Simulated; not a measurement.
**armchair GaN nanoribbon (N = 3, H edges): bands under strain**

What gap, if any, does the armchair GaN nanoribbon (N = 3, H edges) have, and how does it change under strain?

Calculated with an electronic-structure code; DFT PBE, plane waves, PAW; relaxation of a wire's period, in the first sound run; inputs show where later runs differ.

This is a report of a sequence of runs, with most program output left out.

## (1) The starting structure

The cell holds 10 atoms: 3 Ga, 3 N and 4 H. Its edges and angles: a = 12.854 Å, b = 7.000 Å, c = 5.550 Å, α = 90.0°, β = 90.0°, γ = 90.0°. Vacuum lies along a and b. The structure's axis is c.

## (2) Relaxing the period

Band widths follow the bond lengths, so the wire is relaxed first. The atoms and the third cell vector are free; the box across stays fixed as vacuum. A Fermi-Dirac smearing is set since the result may be a metal. The pressure printed is a third of the stress's trace over the whole box, vacuum included; only the stress along the axis is relaxed.

File input.yaml:

```yaml
crystal:
  lattice:
    - [12.854, 0.0, 0.0]
    - [0.0, 7.0, 0.0]
    - [0.0, 0.0, 5.55]
  atoms:
    - { symbol: Ga, position: [0.375371003, 0.5, 0.0] }
    - { symbol: Ga, position: [0.624654805, 0.5, 0.0] }
    - { symbol: "N", position: [0.375371003, 0.5, 0.333333333] }
    - { symbol: "N", position: [0.624654805, 0.5, 0.333333333] }
    - { symbol: H, position: [0.306649522, 0.5, 0.425225225] }
    - { symbol: H, position: [0.693376285, 0.5, 0.425225225] }
    - { symbol: Ga, position: [0.500012904, 0.5, 0.5] }
    - { symbol: "N", position: [0.500012904, 0.5, 0.833333333] }
    - { symbol: H, position: [0.272288782, 0.5, 0.862162162] }
    - { symbol: H, position: [0.727737026, 0.5, 0.862162162] }
kpoints:
  mp_grid: { grid: [1, 1, 15] }
scf:
  occupations: { method: fermi_dirac, width: 0.05 }
hamiltonian:
  xc: pbe
relax:
  cell: { fix: [a, b, alpha, beta, gamma] }
  max_steps: 45
  f_tol: 0.03
```

Started as:

```sh
> dft run input.yaml --threads 4 --pin off --max-ram 16384MiB --backend cpu --events-out ev --progress --plain --runs-dir out
```

Run time: 35 s. Hardware: 4 threads of Arm Neoverse N1, shared host; peak memory 0.82 GiB.

Relaxation path:

```
step  energy less that of the first step (eV)  largest force component (eV/Å)  pressure (GPa)  volume (Å³)
   1                                   0.0000                          0.6385            0.00       499.38
   2                                  -0.0937                          0.2465           -0.02       500.69
   3                                  -0.1017                          0.1047            0.03       502.44
   4                                  -0.1022                          0.0479            0.05       503.02
   5                                  -0.1020                          0.0160            0.04       503.41
  6*                                  -0.1042                          0.0155            0.05       503.41
```

Relaxation steps marked * repeat the geometry before them on a plane-wave basis chosen anew for their cell, so energy and pressure can jump there.

The run keeps the 4 symmetry operations that it works with, so distortions that break them were not tested.

```
cell as run  before  after  change
      c (Å)   5.550  5.595  +0.8 %
```

The atoms that moved most (Å, along periodic axes as changes of fractional coordinates times the final cell, across vacuum about the mean position):

```
atom      dx     dy      dz  length
  H5   0.062  0.000  -0.040   0.074
  H6  -0.062  0.000  -0.040   0.074
  N4  -0.065  0.000  -0.027   0.070
  N3   0.065  0.000  -0.027   0.070
 Ga7   0.000  0.000   0.055   0.055
  H9  -0.050  0.000   0.012   0.052
 H10   0.050  0.000   0.012   0.052
  N8   0.000  0.000   0.041   0.041
```

This step gave:

| Quantity | Value |
| --- | --- |
| cell length along the wire | 5.595 Å |

The cell's length comes to 5.595 Å with spin left out.

## (3) The perfect wire

This step: DFT PBE, plane waves, PAW; bands of a perfect wire.

At the relaxed period the bands are computed along the axis; those that cross an energy going forward count the channels that a perfect wire would open there.

File input.yaml:

```yaml
crystal:
  lattice:
    - [12.854, 0.0, 0.0]
    - [0.0, 7.0, 0.0]
    - [0.0, 0.0, 5.5948109385]
  atoms:
    - { symbol: Ga, position: [0.373814933, 0.5, 0.001167779] }
    - { symbol: Ga, position: [0.626210875, 0.5, 0.001167779] }
    - { symbol: "N", position: [0.380439391, 0.5, 0.328565232] }
    - { symbol: "N", position: [0.619586417, 0.5, 0.328565232] }
    - { symbol: H, position: [0.31149599, 0.5, 0.418013336] }
    - { symbol: H, position: [0.688529817, 0.5, 0.418013336] }
    - { symbol: Ga, position: [0.500012904, 0.5, 0.509827409] }
    - { symbol: "N", position: [0.500012904, 0.5, 0.840742552] }
    - { symbol: H, position: [0.268377721, 0.5, 0.864356058] }
    - { symbol: H, position: [0.731648087, 0.5, 0.864356058] }
kpoints:
  mp_grid: { grid: [1, 1, 15] }
  band_path: { path: ["Γ", Z], npoints: 90 }
scf:
  occupations: { method: fermi_dirac, width: 0.05 }
hamiltonian:
  xc: pbe
output:
  dos: { e_range: [-5, 4] }
  write_potential: true
  write_density: true
  volumetric_format: npy
```

It took 42 s on 4 threads; peak memory 1.3 GiB.

This step gave:

* band gap: 3.636 eV

The electronic bands at the labelled points (eV, zero at the Fermi level):

```
  point  band 26  band 27  band 28  band 29  band 30  band 31  band 32  band 33
      Γ    -3.00    -2.91    -2.18    -1.80     1.83     2.78     2.83     2.84
halfway    -3.23    -3.09    -2.15    -2.14     1.98     2.63     2.98     3.04
      Z    -3.35    -2.89    -2.79    -2.11     2.48     2.54     2.87     2.92
```

The gap is 3.64 eV, with spin left out.

The path shows a direct gap of 3.64 eV (valence top at Γ, conduction bottom at Γ).

## (4) Strain along the wire, period over the relaxed period 0.96, k-mesh 1×1×12

This step: DFT PBE, plane waves, PAW; relaxation at a fixed period.

The period is set to 0.96 times the relaxed one and the atoms relax within it: strain changes bond lengths and angles, which shifts the bands against each other. Against the first PBE run of this kind, the mesh along the wire has 12 points against 15.

The cell differs from the one that the last finished run ended in (c 5.595 → 5.371 Å).

Changes to input.yaml since step 3:

```diff
@@ -4,3 +4,3 @@
     - [0.0, 7.0, 0.0]
-    - [0.0, 0.0, 5.5948109385]
+    - [0.0, 0.0, 5.371018501]
   atoms:
@@ -17,3 +17,3 @@
 kpoints:
-  mp_grid: { grid: [1, 1, 15] }
+  mp_grid: { grid: [1, 1, 12] }
   band_path: { path: ["Γ", Z], npoints: 90 }
@@ -23,6 +23,6 @@
   xc: pbe
+relax:
+  max_steps: 40
+  f_tol: 0.02
 output:
-  dos: { e_range: [-5, 4] }
-  write_potential: true
-  write_density: true
-  volumetric_format: npy
+  stress: true
```

Elapsed: 57 s, on 4 threads; peak memory 1.3 GiB.

Relaxation path:

```
step  energy less that of the first step (eV)  largest force component (eV/Å)
   1                                   0.0000                          1.2986
   2                                  -0.1178                          0.6500
   3                                  -0.1618                          0.1194
   4                                  -0.1627                          0.1192
   5                                  -0.1634                          0.0227
   6                                  -0.1634                          0.0051
```

The run keeps the 4 symmetry operations that it works with, so distortions that break them were not tested.

The atoms that moved most (Å):

```
atom      dx     dy      dz  length
  H9  -0.015  0.000  -0.101   0.102
 H10   0.015  0.000  -0.101   0.102
  H6   0.017  0.000   0.098   0.099
  H5  -0.017  0.000   0.098   0.099
  N3  -0.048  0.000   0.029   0.056
  N4   0.048  0.000   0.029   0.056
 Ga1  -0.043  0.000  -0.030   0.052
 Ga2   0.043  0.000  -0.030   0.052
```

Final coordinates:

```cif
data_structure
_symmetry_space_group_name_H-M 'P 1'
_symmetry_Int_Tables_number 1
_cell_length_a 12.8540
_cell_length_b 7.0000
_cell_length_c 5.3710
_cell_angle_alpha 90.000
_cell_angle_beta 90.000
_cell_angle_gamma 90.000
_cell_volume 483.27
loop_
_atom_site_label
_atom_site_type_symbol
_atom_site_fract_x
_atom_site_fract_y
_atom_site_fract_z
_atom_site_occupancy
Ga1 Ga 0.37050 0.50000 0.99562 1
Ga2 Ga 0.62953 0.50000 0.99562 1
N3 N 0.37674 0.50000 0.33397 1
N4 N 0.62329 0.50000 0.33397 1
H5 H 0.31015 0.50000 0.43623 1
H6 H 0.68988 0.50000 0.43623 1
Ga7 Ga 0.50001 0.50000 0.50525 1
N8 N 0.50001 0.50000 0.84692 1
H9 H 0.26721 0.50000 0.84548 1
H10 H 0.73281 0.50000 0.84548 1
```

This step gave:

```yaml
band_gap: 3.670 eV
```

Electronic bands along the path, in eV, zero at the Fermi level:

```
  point  band 26  band 27  band 28  band 29  band 30  band 31  band 32  band 33
      Γ    -3.07    -2.96    -2.33    -1.82     1.85     2.69     2.72     2.88
halfway    -3.28    -3.08    -2.28    -2.18     1.98     2.52     2.92     2.97
      Z    -3.50    -2.96    -2.87    -2.23     2.32     2.51     2.87     2.95
```

The gap is 3.67 eV, against 3.64 eV under PBE at the relaxed period.

## (5) At a strained period, period over the relaxed period 0.98, k-mesh 1×1×11

The period is set to 0.98 times the relaxed one and the atoms relax within it: strain changes bond lengths and angles, which shifts the bands against each other. Against the first PBE run of this kind, the mesh along the wire has 11 points against 15.

The cell differs from the one that the last finished run ended in (c 5.371 → 5.483 Å).

Changes to input.yaml since step 4:

```diff
@@ -4,3 +4,3 @@
     - [0.0, 7.0, 0.0]
-    - [0.0, 0.0, 5.371018501]
+    - [0.0, 0.0, 5.4829147197]
   atoms:
@@ -17,3 +17,3 @@
 kpoints:
-  mp_grid: { grid: [1, 1, 12] }
+  mp_grid: { grid: [1, 1, 11] }
   band_path: { path: ["Γ", Z], npoints: 90 }
```

Wall time 52 s (4 threads); peak memory 1.3 GiB; 3.4 min of CPU time.

The steps of the relaxation:

```
step  energy less that of the first step (eV)  largest force component (eV/Å)
   1                                   0.0000                          0.5673
   2                                  -0.0276                          0.2865
   3                                  -0.0375                          0.0471
   4                                  -0.0377                          0.0425
   5                                  -0.0378                          0.0046
```

Forces are held to the 4 operations that the run works with; a distortion that breaks them can't arise in this run.

The atoms that moved most (Å):

```
atom      dx     dy      dz  length
  H9  -0.006  0.000  -0.053   0.053
 H10   0.006  0.000  -0.053   0.053
  H6   0.009  0.000   0.050   0.051
  H5  -0.009  0.000   0.050   0.051
  N3  -0.024  0.000   0.015   0.028
  N4   0.024  0.000   0.015   0.028
 Ga1  -0.021  0.000  -0.014   0.026
 Ga2   0.021  0.000  -0.014   0.026
```

The relaxed structure:

```xyz
10
Lattice="12.8540 0.0000 0.0000 0.0000 7.0000 0.0000 0.0000 0.0000 5.4829" Properties=species:S:1:pos:R:3
Ga    4.7839    3.5000   -0.0080
Ga    8.0704    3.5000   -0.0080
N     4.8660    3.5000    1.8162
N     7.9883    3.5000    1.8162
H     3.9947    3.5000    2.3419
H     8.8596    3.5000    2.3419
Ga    6.4272    3.5000    2.7838
N     6.4272    3.5000    4.6261
H     3.4437    3.5000    4.6864
H     9.4106    3.5000    4.6864
```

The gap is 3.66 eV, against 3.64 eV under PBE at the relaxed period.

## (6) Strain along the wire, period over the relaxed period 1.02, k-mesh 1×1×11

The period is set to 1.02 times the relaxed one and the atoms relax within it: strain changes bond lengths and angles, which shifts the bands against each other. Against the first PBE run of this kind, the mesh along the wire has 11 points against 15.

The cell differs from the one that the last finished run ended in (c 5.483 → 5.707 Å).

Changes to input.yaml since step 5:

```diff
@@ -4,3 +4,3 @@
     - [0.0, 7.0, 0.0]
-    - [0.0, 0.0, 5.4829147197]
+    - [0.0, 0.0, 5.7067071573]
   atoms:
```

Wall time 49 s (4 threads); peak memory 1.4 GiB.

The steps of the relaxation:

```
step  energy less that of the first step (eV)  largest force component (eV/Å)
   1                                   0.0000                          0.4401
   2                                  -0.0242                          0.2267
   3                                  -0.0319                          0.0268
   4                                  -0.0319                          0.0087
```

The run keeps the 4 symmetry operations that it works with, so distortions that break them were not tested.

The atoms that moved most (Å):

```
atom      dx     dy      dz  length
 H10  -0.004  0.000   0.057   0.057
  H9   0.004  0.000   0.057   0.057
  H5   0.011  0.000  -0.049   0.050
  H6  -0.011  0.000  -0.049   0.050
  N4  -0.024  0.000  -0.016   0.029
  N3   0.024  0.000  -0.016   0.029
 Ga2  -0.022  0.000   0.013   0.025
 Ga1   0.022  0.000   0.013   0.025
```

Final coordinates:

```xyz
10
Lattice="12.8540 0.0000 0.0000 0.0000 7.0000 0.0000 0.0000 0.0000 5.7067" Properties=species:S:1:pos:R:3
Ga    4.8267    3.5000    0.0195
Ga    8.0277    3.5000    0.0195
N     4.9138    3.5000    1.8586
N     7.9405    3.5000    1.8586
H     4.0146    3.5000    2.3370
H     8.8398    3.5000    2.3370
Ga    6.4272    3.5000    2.9174
N     6.4272    3.5000    4.7802
H     3.4541    3.5000    4.9895
H     9.4003    3.5000    4.9895
```

Electronic bands along the path, in eV, zero at the Fermi level:

```
  point  band 26  band 27  band 28  band 29  band 30  band 31  band 32  band 33
      Γ    -3.02    -2.82    -2.09    -1.78     1.81     2.81     2.83     2.91
halfway    -3.28    -2.98    -2.12    -2.06     1.98     2.69     2.99     3.10
      Z    -3.24    -2.84    -2.73    -2.03     2.55     2.56     2.87     2.93
```

The gap is 3.59 eV, against 3.64 eV under PBE at the relaxed period.

## (7) Strain along the wire, period over the relaxed period 1.04, k-mesh 1×1×11

The period is set to 1.04 times the relaxed one and the atoms relax within it: strain changes bond lengths and angles, which shifts the bands against each other. Against the first PBE run of this kind, the mesh along the wire has 11 points against 15.

The cell differs from the one that the last finished run ended in (c 5.707 → 5.819 Å).

Changes to input.yaml since step 6:

```diff
@@ -4,3 +4,3 @@
     - [0.0, 7.0, 0.0]
-    - [0.0, 0.0, 5.7067071573]
+    - [0.0, 0.0, 5.8186033761]
   atoms:
```

The job ended after 51 s (4 threads; peak memory 1.4 GiB; 3.3 min of CPU time).

The steps of the relaxation:

```
step  energy less that of the first step (eV)  largest force component (eV/Å)
   1                                   0.0000                          0.7613
   2                                  -0.0909                          0.3920
   3                                  -0.1170                          0.0406
   4                                  -0.1173                          0.0107
```

The run keeps the 4 symmetry operations that it works with, so distortions that break them were not tested.

The atoms that moved most (Å):

```
atom      dx     dy      dz  length
 H10  -0.009  0.000   0.114   0.115
  H9   0.009  0.000   0.114   0.115
  H5   0.021  0.000  -0.098   0.100
  H6  -0.021  0.000  -0.098   0.100
  N4  -0.047  0.000  -0.032   0.057
  N3   0.047  0.000  -0.032   0.057
 Ga2  -0.043  0.000   0.025   0.050
 Ga1   0.043  0.000   0.025   0.050
```

The relaxed structure:

```xyz
10
Lattice="12.8540 0.0000 0.0000 0.0000 7.0000 0.0000 0.0000 0.0000 5.8186" Properties=species:S:1:pos:R:3
Ga    4.8482    3.5000    0.0321
Ga    8.0061    3.5000    0.0321
N     4.9370    3.5000    1.8796
N     7.9173    3.5000    1.8796
H     4.0250    3.5000    2.3344
H     8.8293    3.5000    2.3344
Ga    6.4272    3.5000    2.9814
N     6.4272    3.5000    4.8577
H     3.4587    3.5000    5.1437
H     9.3957    3.5000    5.1437
```

Electronic bands along the path, in eV, zero at the Fermi level:

```
  point  band 26  band 27  band 28  band 29  band 30  band 31  band 32  band 33
      Γ    -3.03    -2.72    -2.00    -1.76     1.77     2.79     2.88     2.98
halfway    -3.26    -2.87    -2.08    -1.97     1.96     2.76     2.99     3.16
      Z    -3.13    -2.79    -2.67    -1.95     2.55     2.64     2.88     2.94
```

The gap is 3.53 eV, against 3.64 eV under PBE at the relaxed period.

## (8) At a strained period, period over the relaxed period 1.06, k-mesh 1×1×11

The period is set to 1.06 times the relaxed one and the atoms relax within it: strain changes bond lengths and angles, which shifts the bands against each other. Against the first PBE run of this kind, the mesh along the wire has 11 points against 15.

The cell differs from the one that the last finished run ended in (c 5.819 → 5.930 Å).

Changes to input.yaml since step 7:

```diff
@@ -4,3 +4,3 @@
     - [0.0, 7.0, 0.0]
-    - [0.0, 0.0, 5.8186033761]
+    - [0.0, 0.0, 5.9304995948]
   atoms:
```

The job ended after 53 s (4 threads; peak memory 1.4 GiB).

The gap is 3.44 eV, against 3.64 eV under PBE at the relaxed period.

## (9) Comparing the runs

Times are for 4 threads of Arm Neoverse N1, shared host. The series side by side:

```
no.  period over the relaxed period  k-mesh  pressure (GPa)  band gap (eV)  time  memory (GiB)
  1                            0.96  1×1×12          0.5043          3.670  57 s           1.3
  2                            0.98  1×1×11          0.2725          3.662  52 s           1.3
  3                            1.02  1×1×11         -0.1709          3.591  49 s           1.4
  4                            1.04  1×1×11         -0.3894          3.526  51 s           1.4
  5                            1.06  1×1×11         -0.6123          3.436  53 s           1.4
```

## (10) Outcome

| Item | Value |
| --- | --- |
| cell length, PBE | 5.595 Å |
| gap, PBE | 3.64 eV |
| gap, period scaled by 0.96 | 3.67 eV |
| gap, period scaled by 0.98 | 3.66 eV |
| gap, period scaled by 1.02 | 3.59 eV |
| gap, period scaled by 1.04 | 3.53 eV |
| gap, period scaled by 1.06 | 3.44 eV |

In words: Under PBE the cell's length is 5.59 Å, and a gap of 3.64 eV makes it a semiconductor. Strain matters: under PBE the gap goes from 3.64 eV to 3.67 eV at 0.96 times the period, 3.66 eV at 0.98 times the period, 3.59 eV at 1.02 times the period, 3.53 eV at 1.04 times the period and 3.44 eV at 1.06 times the period.

[Logs are printed without paths, hosts, clocks, repeated set-up lines and the standing remarks that a program may print on its own settings, such as how far it seeks lower states.]

[Hosts, paths, dates, database ids (printed as entryN), source tags and the programs' standing remarks are cut or masked in the printed files.]
